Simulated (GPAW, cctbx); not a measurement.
# By hand: from a DFT structure factor to an extinction distance in Cu3Pt

Cu3Pt, Pm-3m (no. 221), a = 3.7364 Å, b = 3.7364 Å, c = 3.7364 Å, α = 90.00°, β = 90.00°, γ = 90.00°.

| atom | mult. | x | y | z |
| --- | --- | --- | --- | --- |
| Pt1 | 1 | 0 | 0 | 0 |
| Cu1 | 3 | 0 | 1/2 | 1/2 |

The structure was built from the Cu3Au structure type, with a starting volume within about 10 % of a database entry's, and then relaxed; it need not be the stable form.

A DFT run (GPAW, PBE, 450 eV, 6×6×6 k-points, Fermi–Dirac width 0.1 eV) gives the static X-ray structure factor of 111 as 129.648 e for the conventional cell; superposed free atoms give 130.311 e. **Problem.** Find the Fourier component V of the crystal potential and the two-beam extinction distance at 200 kV in both cases.

## Step 1: Geometry

The cell volume is Ω = 52.16 Å³ and d(111) = 2.1572 Å, so g = 1/d = 0.4636 Å⁻¹.

## Step 2: The nuclei

Electrons feel nuclei as well as electrons, so the nuclear charges are summed with the same phases.

Phase sums Σ exp(2πi h·x), turned so that the total is real and positive: Pt +1.000, Cu +3.000. Then F_Z = 78 × (+1.000) + 29 × (+3.000) = 165.00 e. The electron term has the same sign for this reflection.

## Step 3: Mott–Bethe

Poisson's equation, term by term, gives V = (e/4πε₀)(F_Z − F)/(πΩg²), with e/4πε₀ = 14.3996 V Å.

The prefactor is 14.3996 × 2.1572²/(π × 52.16) = 0.40890 V per electron. Free atoms: (165.00 − 130.311) × 0.40890 = 14.184 V. Crystal: (165.00 − 129.648) × 0.40890 = 14.455 V. F changes by -0.51 % and V by +1.9 %: the same 0.66 e is measured against F_Z − F = 34.7 e in place of F = 130.3 e.

## Step 4: Extinction distance

In the two-beam case ξ = 1/(λU) with U = 2γm₀eV/h², that is ξ = 150.41 V Å²/(γλV).

At 200 kV, λ = 0.02508 Å and γ = 1.3914. Free atoms: ξ = 304 Å. Crystal: ξ = 298 Å. The thickness fringes go as sin²(πt/ξ), so the two patterns slip by a quarter of a period when t|1/ξ₁ − 1/ξ₀| = 1/4, at t ≈ 397 nm. Thermal motion, absorption and many-beam coupling, left out here, change a real pattern.

## Step 5: Answer

V(111) is 14.46 V against 14.18 V, and ξ is 298 against 304 Å. Limits: static atoms, two beams.

What the underlying runs cost (Cu3Pt), on shared hosts:

| program | run | level | atoms | k-mesh | cutoff | hardware | wall time |
| --- | --- | --- | --- | --- | --- | --- | --- |
| GPAW | relaxation | PBE | 4 | 5×5×5 | 570 eV | 4 MPI ranks of Arm Neoverse N1 | 38 s |
| GPAW | SCF and density | PBE | 4 | 6×6×6 | 450 eV | 4 MPI ranks of Arm Neoverse N1 | 18 s |
| cctbx | structure factors | – | – | – | – | 1 thread of Arm Neoverse N1 | 0.51 s |

Each time is that of one step. Some steps read the files of earlier runs, which need not all be listed here.
